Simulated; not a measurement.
## Simulated STM of Pt(110)-(1x2)-Sn surface alloy

What would an STM show on Pt(110)-(1x2)-Sn surface alloy at several biases?

Main program and level: unnamed code; plane-wave DFT, PBE-D3(BJ), built-in PAW, in the first sound run; inputs show where later runs differ.

## (1) Set-up

The cell holds 10 atoms: 9 Pt and 1 Sn. Cell: a = 7.840 Å, b = 2.772 Å, c = 22.892 Å, α = 90.0°, β = 90.0°, γ = 90.0°. Vacuum lies along c.

## (2) Relaxing the slab

The structure is relaxed first, because levels and dipoles at a surface follow the positions of the outer atoms.

File input.yaml:

```yaml
crystal:
  lattice:
    - [7.84, 0.0, 0.0]
    - [0.0, 2.7718585823, 0.0]
    - [0.0, 0.0, 22.8917171645]
  atoms:
    - { symbol: Pt, position: [0.0, 0.0, 0.3713133418] }
    - { symbol: Pt, position: [0.5, 0.0, 0.3713133418] }
    - { symbol: Pt, position: [0.25, 0.5, 0.4318561696] }
    - { symbol: Pt, position: [0.75, 0.5, 0.4318561696] }
    - { symbol: Pt, position: [0.0, 0.0, 0.4923989975] }
    - { symbol: Pt, position: [0.5, 0.0, 0.4923989975] }
    - { symbol: Pt, position: [0.25, 0.5, 0.5529418253] }
    - { symbol: Pt, position: [0.75, 0.5, 0.5529418253] }
    - { symbol: Pt, position: [0.0, 0.0, 0.6134846531] }
    - { symbol: Sn, position: [0.5, 0.0, 0.6286866582] }
kpoints:
  mp_grid: { grid: [4, 10, 1] }
hamiltonian:
  xc: pbe
  dispersion: d3bj
scf:
  occupations: { method: fermi_dirac, width: 0.1 }
  convergence: { dr2_threshold: 1.0e-08 }
efield:
  axis: 3
  dipole_correction: true
  ramp_position: 0.97
  ramp_width: 0.06
relax:
  f_tol: 0.015
  max_steps: 90
  constraints: [{ sites: [0, 1, 2, 3] }]
output:
  write_potential: true
  write_density: true
  volumetric_format: npy
```

Run with:

```console
dft run input.yaml --threads 4 --pin off --max-ram 6144MiB --backend cpu --events-out ev --progress --plain --runs-dir out
```

Numbers of over 12 decimals in the logs are rounded to 6 here.

What it wrote:

```text
Engine: dft, aarch64-unknown-linux-gnu
Pseudopotentials: kind: paw
Pseudopotential: Pt, paw, valence charge 18, recommended cutoff 420 eV (normal), Pt.paw
Pseudopotential: Sn, paw, valence charge 14, recommended cutoff 420 eV (normal), Sn.paw
Functional definition: PBE
  parameter kappa = 0.804
  parameter beta = 0.066725
  exchange = pbe_x(kappa = kappa, mu = beta*pi^2/3)
  correlation = pbe_c(beta = beta)
Crystal: 10 atoms, lattice volume = 497.468 Å³
Basis set: ecut = 420 eV, 9751 PW (Γ), exchange–correlation on 108×40×320 points (8 copies of the dense FFT grid, shifted against one another)
Bands: 106, of which v1, the nominal top of the filled ones, is band 88 counted from 1 (87 counted from 0)
Symmetry: 4 space group operations
Space group: Pmm2 (ITA 25), of the structure as read, at distance tolerance 7.9e-5 Å
k-points: 18 of 40
Non-local potential: Pt, projectors of the file, l = 0: 3, l = 1: 2, l = 2: 2, l = 3: 1
Non-local potential: Sn, projectors of the file, l = 0: 2, l = 1: 2, l = 2: 2, l = 3: 2
PAW form: soft (Blöchl's): semilocal exchange-correlation on the pseudo side does not see the compensation charge
PAW one-centre angular grid: Pt, 590 points (default); XC on 64 Gauss nodes
PAW one-centre angular grid: Sn, 590 points (default); XC on 64 Gauss nodes
Initial density: superposition of atomic densities (neutral atoms: chi_scale 0, normalization atom), corrected by the library's trained network
Initial wavefunctions: pseudopotential atomic-orbital guess
Functional: x = pbe(κ = 0.804, μ = 0.219515), c = pbe(β = 0.066725)
SCF iter   1: F=—  HF=-118732.860616 eV  |F-HF|=—  |Δ(HF+E_count)|=         —  Δρ=6.33e-3  dr2=1.30e0  ethr=1.77e-3  p=0.092 e·Å  D=3.34e-2 V/Å  ΔV_dip=-0.76 eV  dr2_dipole=1.65e-1  V_vac-E_F(+/−)=4.28/5.05 eV  ⟨swp⟩=8.1  Hψ=8440  notcnv=0  defer=49
efield: sawtooth ramp at fractional position 0.9700 (set: `efield.ramp_position`, or a place that a band, a saddle search or an elastic batch's reference lends), width 0.0600; the density the first Hamiltonian is built on has a dipole p = 0.092 e·Å; the dipole correction subtracts the counter field D = 3.34e-2 V/Å, which shifts the + side's vacuum level by -0.76 eV against the − side's; the planar-averaged density in the ramp window peaks in size at 3.8e-6 e/Å³
preconditioner: auto → LDOS  [metal: Δε(μ)=0.009 eV  Ē_g=8.553 eV  σ=0.100 eV  W_gap=0.02  n_scr=74 (ndim 8)  ℏωp=17.0 eV  f_vac=0.611  D(μ)=15.53/eV (n_scr^D=86)  β→1.0]
SCF iter   2: F=—  HF=-118732.835760 eV  |F-HF|=—  |Δ(HF+E_count)|=   2.49e-2  Δρ=3.91e-3  dr2=1.24e-1  ethr=7.36e-4  p=0.091 e·Å  D=3.30e-2 V/Å  ΔV_dip=-0.76 eV  dr2_dipole=1.03e-2  V_vac-E_F(+/−)=4.53/5.29 eV  ⟨swp⟩=2.0  Hψ=2345  notcnv=0  defer=91
SCF iter   3: F=—  HF=-118732.825909 eV  |F-HF|=—  |Δ(HF+E_count)|=   9.85e-3  Δρ=1.48e-3  dr2=6.75e-2  ethr=7.02e-5  p=0.093 e·Å  D=3.38e-2 V/Å  ΔV_dip=-0.77 eV  dr2_dipole=2.23e-3  V_vac-E_F(+/−)=4.47/5.24 eV  ⟨swp⟩=2.0  Hψ=2858  notcnv=0  defer=91
SCF iter   4: F=—  HF=-118732.820723 eV  |F-HF|=—  |Δ(HF+E_count)|=   5.19e-3  Δρ=6.65e-4  dr2=4.48e-3  ethr=3.84e-5  p=0.095 e·Å  D=3.45e-2 V/Å  ΔV_dip=-0.79 eV  dr2_dipole=2.43e-6  V_vac-E_F(+/−)=4.51/5.30 eV  ⟨swp⟩=2.0  Hψ=2623  notcnv=0  defer=91
SCF iter   5: F=—  HF=-118732.820549 eV  |F-HF|=—  |Δ(HF+E_count)|=   1.74e-4  Δρ=3.12e-4  dr2=1.77e-3  ethr=2.55e-6  p=0.096 e·Å  D=3.48e-2 V/Å  ΔV_dip=-0.80 eV  dr2_dipole=2.34e-5  V_vac-E_F(+/−)=4.51/5.31 eV  ⟨swp⟩=2.1  Hψ=2646  notcnv=0  defer=91
SCF iter   6: F=—  HF=-118732.820491 eV  |F-HF|=—  |Δ(HF+E_count)|=   5.85e-5  Δρ=1.49e-4  dr2=3.72e-4  ethr=1.01e-6  p=0.096 e·Å  D=3.51e-2 V/Å  ΔV_dip=-0.80 eV  dr2_dipole=1.01e-5  V_vac-E_F(+/−)=4.51/5.31 eV  ⟨swp⟩=2.2  Hψ=2406  notcnv=0  defer=91
SCF iter   7: F=—  HF=-118732.820506 eV  |F-HF|=—  |Δ(HF+E_count)|=   1.54e-5  Δρ=6.15e-5  dr2=3.59e-5  ethr=2.11e-7  p=0.097 e·Å  D=3.52e-2 V/Å  ΔV_dip=-0.81 eV  dr2_dipole=5.44e-7  V_vac-E_F(+/−)=4.51/5.31 eV  ⟨swp⟩=2.3  Hψ=2505  notcnv=0  defer=91
SCF iter   8: F=—  HF=-118732.820510 eV  |F-HF|=—  |Δ(HF+E_count)|=   3.37e-6  Δρ=3.04e-5  dr2=1.07e-5  ethr=2.04e-8  p=0.097 e·Å  D=3.52e-2 V/Å  ΔV_dip=-0.80 eV  dr2_dipole=4.08e-9  V_vac-E_F(+/−)=4.51/5.31 eV  ⟨swp⟩=2.0  Hψ=2612  notcnv=0  defer=91
SCF iter   9: F=—  HF=-118732.820523 eV  |F-HF|=—  |Δ(HF+E_count)|=   1.30e-5  Δρ=1.28e-5  dr2=2.30e-6  ethr=6.05e-9  p=0.097 e·Å  D=3.51e-2 V/Å  ΔV_dip=-0.80 eV  dr2_dipole=6.50e-8  V_vac-E_F(+/−)=4.51/5.31 eV  ⟨swp⟩=1.9  Hψ=2341  notcnv=0  defer=85
SCF iter  10: F=—  HF=-118732.820523 eV  |F-HF|=—  |Δ(HF+E_count)|=   1.30e-7  Δρ=5.51e-6  dr2=4.08e-7  ethr=1.31e-9  p=0.097 e·Å  D=3.51e-2 V/Å  ΔV_dip=-0.80 eV  dr2_dipole=7.57e-9  V_vac-E_F(+/−)=4.51/5.31 eV  ⟨swp⟩=1.8  Hψ=2089  notcnv=0  defer=85
SCF iter  11: F=—  HF=-118732.820523 eV  |F-HF|=—  |Δ(HF+E_count)|=   2.62e-7  Δρ=1.83e-6  dr2=3.24e-8  ethr=2.32e-10  p=0.097 e·Å  D=3.51e-2 V/Å  ΔV_dip=-0.80 eV  dr2_dipole=1.19e-9  V_vac-E_F(+/−)=4.51/5.31 eV  ⟨swp⟩=1.8  Hψ=2388  notcnv=0  defer=85
SCF iter  12: F=-118732.820523 eV  HF=-118732.820523 eV  |F-HF|=1.75e-8  |Δ(HF+E_count)|=   7.12e-8  Δρ=8.07e-7  dr2=8.05e-9  ethr=5.68e-12  p=0.097 e·Å  D=3.51e-2 V/Å  ΔV_dip=-0.80 eV  dr2_dipole=5.51e-10  V_vac-E_F(+/−)=4.51/5.31 eV  ⟨swp⟩=9.6  Hψ=12880  notcnv=0
SCF 1 converged in 12 iterations: F = -118732.820523 eV  dr2 = 8.05e-9
  greatest PAW one-centre occupation: 1.000 electrons in one spin orbital (limit 2), on the Pt atom at site 5 (counted from 0), in its partial waves of l = 0
relax step   1: F+E_penalty+E_count = -118732.82052305 eV  Δ(F+E_penalty+E_count) = +0.000e0 eV  max|allowed force component| = 1.317e0 eV/Å  Δτ_max = 0.0000 Å  (12 SCF iters, accepted)
Initial density: handed on by an earlier stage of this run
Initial wavefunctions: those handed on with the density
iter 1 solved again at ethr=4.97e-4 eV; its pass at ethr=3.10e-3 eV (dr2=8.75e-1 eV) is discarded
SCF iter   1: F=—  HF=-118733.168232 eV  |F-HF|=—  |Δ(HF+E_count)|=         —  Δρ=1.13e-2  dr2=8.75e-1  ethr=4.97e-4  p=0.097 e·Å  D=3.51e-2 V/Å  ΔV_dip=-0.80 eV  dr2_dipole=4.75e-2  V_vac-E_F(+/−)=4.52/5.33 eV  ⟨swp⟩=2.0  Hψ=7539  notcnv=0  defer=78
[...]
SCF iter  10: F=—  HF=-118733.159146 eV  |F-HF|=—  |Δ(HF+E_count)|=   7.21e-8  Δρ=1.10e-6  dr2=1.46e-8  ethr=5.32e-11  p=0.087 e·Å  D=3.16e-2 V/Å  ΔV_dip=-0.72 eV  dr2_dipole=6.67e-11  V_vac-E_F(+/−)=4.55/5.27 eV  ⟨swp⟩=2.0  Hψ=2637  notcnv=0  defer=96
SCF iter  11: F=-118733.159146 eV  HF=-118733.159146 eV  |F-HF|=5.40e-9  |Δ(HF+E_count)|=   1.73e-8  Δρ=4.11e-7  dr2=2.75e-9  ethr=5.68e-12  p=0.087 e·Å  D=3.16e-2 V/Å  ΔV_dip=-0.72 eV  dr2_dipole=2.00e-10  V_vac-E_F(+/−)=4.55/5.27 eV  ⟨swp⟩=9.0  Hψ=12087  notcnv=0
SCF 3 converged in 11 iterations: F = -118733.159146 eV  dr2 = 2.75e-9
relax step   3: F+E_penalty+E_count = -118733.15914575 eV  Δ(F+E_penalty+E_count) = -6.175e-2 eV  max|allowed force component| = 9.453e-2 eV/Å  Δτ_max = 0.1035 Å  (11 SCF iters, accepted)
[...]
relax step   4: F+E_penalty+E_count = -118733.16503889 eV  Δ(F+E_penalty+E_count) = -5.893e-3 eV  max|allowed force component| = 5.495e-2 eV/Å  Δτ_max = 0.0350 Å  (10 SCF iters, accepted)
[...]
relax step   5: F+E_penalty+E_count = -118733.16525755 eV  Δ(F+E_penalty+E_count) = -2.187e-4 eV  max|allowed force component| = 7.784e-2 eV/Å  Δτ_max = 0.0383 Å  (10 SCF iters, accepted)
SCF iter   1: F=—  HF=-118733.166688 eV  |F-HF|=—  |Δ(HF+E_count)|=         —  Δρ=8.03e-4  dr2=4.90e-3  ethr=3.31e-5  p=0.090 e·Å  D=3.26e-2 V/Å  ΔV_dip=-0.75 eV  dr2_dipole=6.09e-4  V_vac-E_F(+/−)=4.50/5.25 eV  ⟨swp⟩=2.4  Hψ=3493  notcnv=0  defer=93
efield: sawtooth ramp at fractional position 0.9700 (set: `efield.ramp_position`, or a place that a band, a saddle search or an elastic batch's reference lends), width 0.0600; the density the first Hamiltonian is built on has a dipole p = 0.090 e·Å; the dipole correction subtracts the counter field D = 3.26e-2 V/Å, which shifts the + side's vacuum level by -0.75 eV against the − side's; the planar-averaged density in the ramp window peaks in size at 1.5e-7 e/Å³
preconditioner: auto → LDOS  [metal: Δε(μ)=0.024 eV  Ē_g=8.693 eV  σ=0.100 eV  W_gap=0.06  n_scr=74 (ndim 8)  ℏωp=17.0 eV  f_vac=0.614  D(μ)=14.20/eV (n_scr^D=70)  β→1.0]
SCF iter   2: F=—  HF=-118733.166414 eV  |F-HF|=—  |Δ(HF+E_count)|=   2.74e-4  Δρ=3.02e-4  dr2=7.84e-4  ethr=2.78e-6  p=0.089 e·Å  D=3.26e-2 V/Å  ΔV_dip=-0.75 eV  dr2_dipole=1.04e-6  V_vac-E_F(+/−)=4.50/5.25 eV  ⟨swp⟩=2.0  Hψ=3088  notcnv=0  defer=93
SCF iter   3: F=—  HF=-118733.166297 eV  |F-HF|=—  |Δ(HF+E_count)|=   1.17e-4  Δρ=1.53e-4  dr2=4.67e-4  ethr=4.46e-7  p=0.089 e·Å  D=3.24e-2 V/Å  ΔV_dip=-0.74 eV  dr2_dipole=4.21e-5  V_vac-E_F(+/−)=4.51/5.25 eV  ⟨swp⟩=2.2  Hψ=3056  notcnv=0  defer=93
SCF iter   4: F=—  HF=-118733.166244 eV  |F-HF|=—  |Δ(HF+E_count)|=   5.24e-5  Δρ=7.78e-5  dr2=9.30e-5  ethr=2.65e-7  p=0.089 e·Å  D=3.24e-2 V/Å  ΔV_dip=-0.74 eV  dr2_dipole=1.11e-5  V_vac-E_F(+/−)=4.51/5.25 eV  ⟨swp⟩=2.0  Hψ=2597  notcnv=0  defer=93
SCF iter   5: F=—  HF=-118733.166236 eV  |F-HF|=—  |Δ(HF+E_count)|=   8.03e-6  Δρ=2.55e-5  dr2=1.19e-5  ethr=5.28e-8  p=0.089 e·Å  D=3.24e-2 V/Å  ΔV_dip=-0.74 eV  dr2_dipole=8.89e-7  V_vac-E_F(+/−)=4.51/5.25 eV  ⟨swp⟩=2.2  Hψ=2610  notcnv=0  defer=93
SCF iter   6: F=—  HF=-118733.166234 eV  |F-HF|=—  |Δ(HF+E_count)|=   2.41e-6  Δρ=9.63e-6  dr2=1.30e-6  ethr=6.77e-9  p=0.089 e·Å  D=3.23e-2 V/Å  ΔV_dip=-0.74 eV  dr2_dipole=7.68e-9  V_vac-E_F(+/−)=4.51/5.25 eV  ⟨swp⟩=2.0  Hψ=2682  notcnv=0  defer=93
SCF iter   7: F=—  HF=-118733.166234 eV  |F-HF|=—  |Δ(HF+E_count)|=   4.01e-7  Δρ=4.37e-6  dr2=2.95e-7  ethr=7.36e-10  p=0.089 e·Å  D=3.23e-2 V/Å  ΔV_dip=-0.74 eV  dr2_dipole=5.49e-9  V_vac-E_F(+/−)=4.51/5.25 eV  ⟨swp⟩=2.1  Hψ=2704  notcnv=0  defer=93
SCF iter   8: F=—  HF=-118733.166234 eV  |F-HF|=—  |Δ(HF+E_count)|=   1.45e-7  Δρ=1.62e-6  dr2=5.49e-8  ethr=1.68e-10  p=0.089 e·Å  D=3.23e-2 V/Å  ΔV_dip=-0.74 eV  dr2_dipole=2.50e-9  V_vac-E_F(+/−)=4.51/5.25 eV  ⟨swp⟩=1.4  Hψ=1967  notcnv=0  defer=93
SCF iter   9: F=-118733.166234 eV  HF=-118733.166234 eV  |F-HF|=1.22e-8  |Δ(HF+E_count)|=   2.80e-8  Δρ=6.86e-7  dr2=5.40e-9  ethr=5.68e-12  p=0.089 e·Å  D=3.23e-2 V/Å  ΔV_dip=-0.74 eV  dr2_dipole=2.63e-10  V_vac-E_F(+/−)=4.51/5.25 eV  ⟨swp⟩=8.3  Hψ=13208  notcnv=0
SCF 6 converged in 9 iterations: F = -118733.166234 eV  dr2 = 5.40e-9
relax step   6: F+E_penalty+E_count = -118733.16623445 eV  Δ(F+E_penalty+E_count) = -9.769e-4 eV  max|allowed force component| = 6.743e-3 eV/Å  Δτ_max = 0.0164 Å  (9 SCF iters, accepted)
NSCF: frozen V_eff on 18 k-points
the band table was solved once a step of the walk had ended and its energy, with any forces and stress, was formed, with the checks that follow a solve (10136 applications of the Hamiltonian). They found nothing against the state; the energy, forces and stress were not computed again (output.eigenvalues in the input reference)
SCF converged after 9 iterations
Free energy (F): -118733.166234 eV
Harris-Foulkes:  -118733.166234 eV  (|F-HF|=1.22e-8)
Internal energy: -118732.704015 eV  (E = F + TS)
E sigma→0 (E₀):  -118732.935125 eV
Entropy (-TS):   -0.462219 eV (-46.222 meV/atom)
Fermi energy:    3.613578 eV
Dipole field:    D = 0.032353 V/Å  (p = 0.088943 e·Å, saw-weighted, corrected)
Work function:   Φ+ = 4.5094 eV   Φ− = 5.2500 eV
Levels:          The Fermi level and band energies are counted from a zero that moves with the ramp; work functions are not
--- Per-component energies (eV) ---
  E_band       = -4472.850945
  E_kinetic    = 5921.899014
  E_local      = -252575.546703  (includes V_loc(G=0)·N_el)
  E_nonlocal   = 1770.484546
  E_hartree    = 123088.985739
  E_xc         = -2732.842348
  E_vxc        = -2813.356647  (∫ρ·V_xc dr)
  E_paw        = -89224.540293  (= ΣΔE_a)
  E_vpaw       = -2955.391279  (= ΣTr[D̂ρ^β])
  E_aug_tail   = 0.001766  (compensation charges beyond the density's cutoff)
  E_efield     = 0.001439  (sawtooth field / dipole correction)
  E_vefield    = 1.078977  (∫n·V_field dr)
  E_ewald      = 95023.877413
  E_disp       = -5.024588  (pairwise vdW)
  E_smearing   = -0.462219  (= −TS)
  E_closure    = -0.000000  (closes the sum)
  Σ components = -118733.166234   (vs F -118733.166234, Δ=0.00e0)
--- Forces (eV/Å), atoms counted from 1 ---
  atom   1  Pt     0.00000000     0.00000000     0.73750551
  atom   2  Pt     0.00000000     0.00000000     0.65922667
  atom   3  Pt     0.42876276     0.00000000    -0.70194800
  atom   4  Pt    -0.42876276     0.00000000    -0.70194800
  atom   5  Pt     0.00000000     0.00000000     0.00508145
  atom   6  Pt     0.00000000     0.00000000     0.00143776
  atom   7  Pt    -0.00674327     0.00000000    -0.00041285
  atom   8  Pt     0.00674327     0.00000000    -0.00041285
  atom   9  Pt     0.00000000     0.00000000    -0.00314589
  atom  10  Sn     0.00000000     0.00000000     0.00460619
  max |Σ_I F_I| component: 1.00e-5 eV/Å
--- Band table (eV; the first three rows and the last of 18) ---
  k-point 0: bands = [... 84 lower, 3.0282, 3.1158, 3.1776, 3.3129, 3.5086, 3.5894, 3.6207, 3.7596, ... 14 higher]
  k-point 1: bands = [... 84 lower, 2.8510, 2.9805, 2.9991, 3.2169, 3.3986, 3.5169, 3.5798, 3.8210, ... 14 higher]
  k-point 2: bands = [... 84 lower, 2.8475, 3.0873, 3.1233, 3.2152, 3.4721, 3.5402, 3.9495, 4.2265, ... 14 higher]
  k-point 17: bands = [... 84 lower, 3.7895, 3.9123, 3.9356, 3.9758, 5.4503, 5.5015, 5.6060, 5.7870, ... 14 higher]
--- Relaxed structure (6 steps of the walk, 6 accepted, 0 SCFs on fresh bases) ---
  F+E_penalty+E_count = -118733.16623445 eV   max|allowed force component| = 6.743e-3 eV/Å
  atoms:
    - { symbol: Pt, position: [0.0, 0.0, 0.371313] }
    - { symbol: Pt, position: [0.5, 0.0, 0.371313] }
    - { symbol: Pt, position: [0.25, 0.5, 0.431856] }
    - { symbol: Pt, position: [0.75, 0.5, 0.431856] }
    - { symbol: Pt, position: [0.0, 0.0, 0.490659] }
    - { symbol: Pt, position: [0.5, 0.0, 0.494652] }
    - { symbol: Pt, position: [0.262910, 0.5, 0.560653] }
    - { symbol: Pt, position: [0.737090, 0.5, 0.560653] }
    - { symbol: Pt, position: [0.0, 0.0, 0.606381] }
    - { symbol: Sn, position: [0.5, 0.0, 0.628495] }
```

Wall time 2.9 min (4 threads of Arm Neoverse V1, shared host); peak memory 1.6 GiB.

Relaxation path:

```csv
step,energy less that of the first step (eV),largest force component (eV/Å)
1,0.0000,1.3172
2,-0.2769,0.7795
3,-0.3386,0.0945
4,-0.3445,0.0549
5,-0.3447,0.0778
6,-0.3457,0.0067
```

The run keeps the 4 symmetry operations that it works with, so distortions that break them were not tested.

The atoms that moved most (Å):

```csv
atom,dx,dy,dz,length
Pt7,0.101,0.000,0.177,0.203
Pt8,-0.101,0.000,0.177,0.203
Pt9,0.000,0.000,-0.163,0.163
Pt6,0.000,0.000,0.052,0.052
Pt5,0.000,0.000,-0.040,0.040
```

Final coordinates:

```cif
data_structure
_symmetry_space_group_name_H-M 'P 1'
_symmetry_Int_Tables_number 1
_cell_length_a 7.8400
_cell_length_b 2.7719
_cell_length_c 22.8917
_cell_angle_alpha 90.000
_cell_angle_beta 90.000
_cell_angle_gamma 90.000
_cell_volume 497.47
loop_
_atom_site_label
_atom_site_type_symbol
_atom_site_fract_x
_atom_site_fract_y
_atom_site_fract_z
_atom_site_occupancy
Pt1 Pt 0.00000 0.00000 0.37131 1
Pt2 Pt 0.50000 0.00000 0.37131 1
Pt3 Pt 0.25000 0.50000 0.43186 1
Pt4 Pt 0.75000 0.50000 0.43186 1
Pt5 Pt 0.00000 0.00000 0.49066 1
Pt6 Pt 0.50000 0.00000 0.49465 1
Pt7 Pt 0.26291 0.50000 0.56065 1
Pt8 Pt 0.73709 0.50000 0.56065 1
Pt9 Pt 0.00000 0.00000 0.60638 1
Sn10 Sn 0.50000 0.00000 0.62849 1
```

Numbers from this step:

```
energy at zero smearing        : -118732.9351 eV
work function, upper face      : 4.509 eV
work function, lower face      : 5.250 eV
dipole along the normal        : 0.08894 e·Å
step between the vacuum levels : -0.7406 eV
```

The relaxation took 6 steps and lowered the energy by 0.35 eV; the largest force on the free atoms ends at 0.0067 eV/Å.

The work function of the upper face is 4.51 eV.

[end of part 1 of 3]

[Logs are printed without paths, hosts, clocks, repeated set-up lines and the standing remarks that a program may print on its own settings, such as how far it seeks lower states.]

[Hosts, paths, dates, database ids (printed as entryN), source tags and the programs' standing remarks are cut or masked in the printed files.]
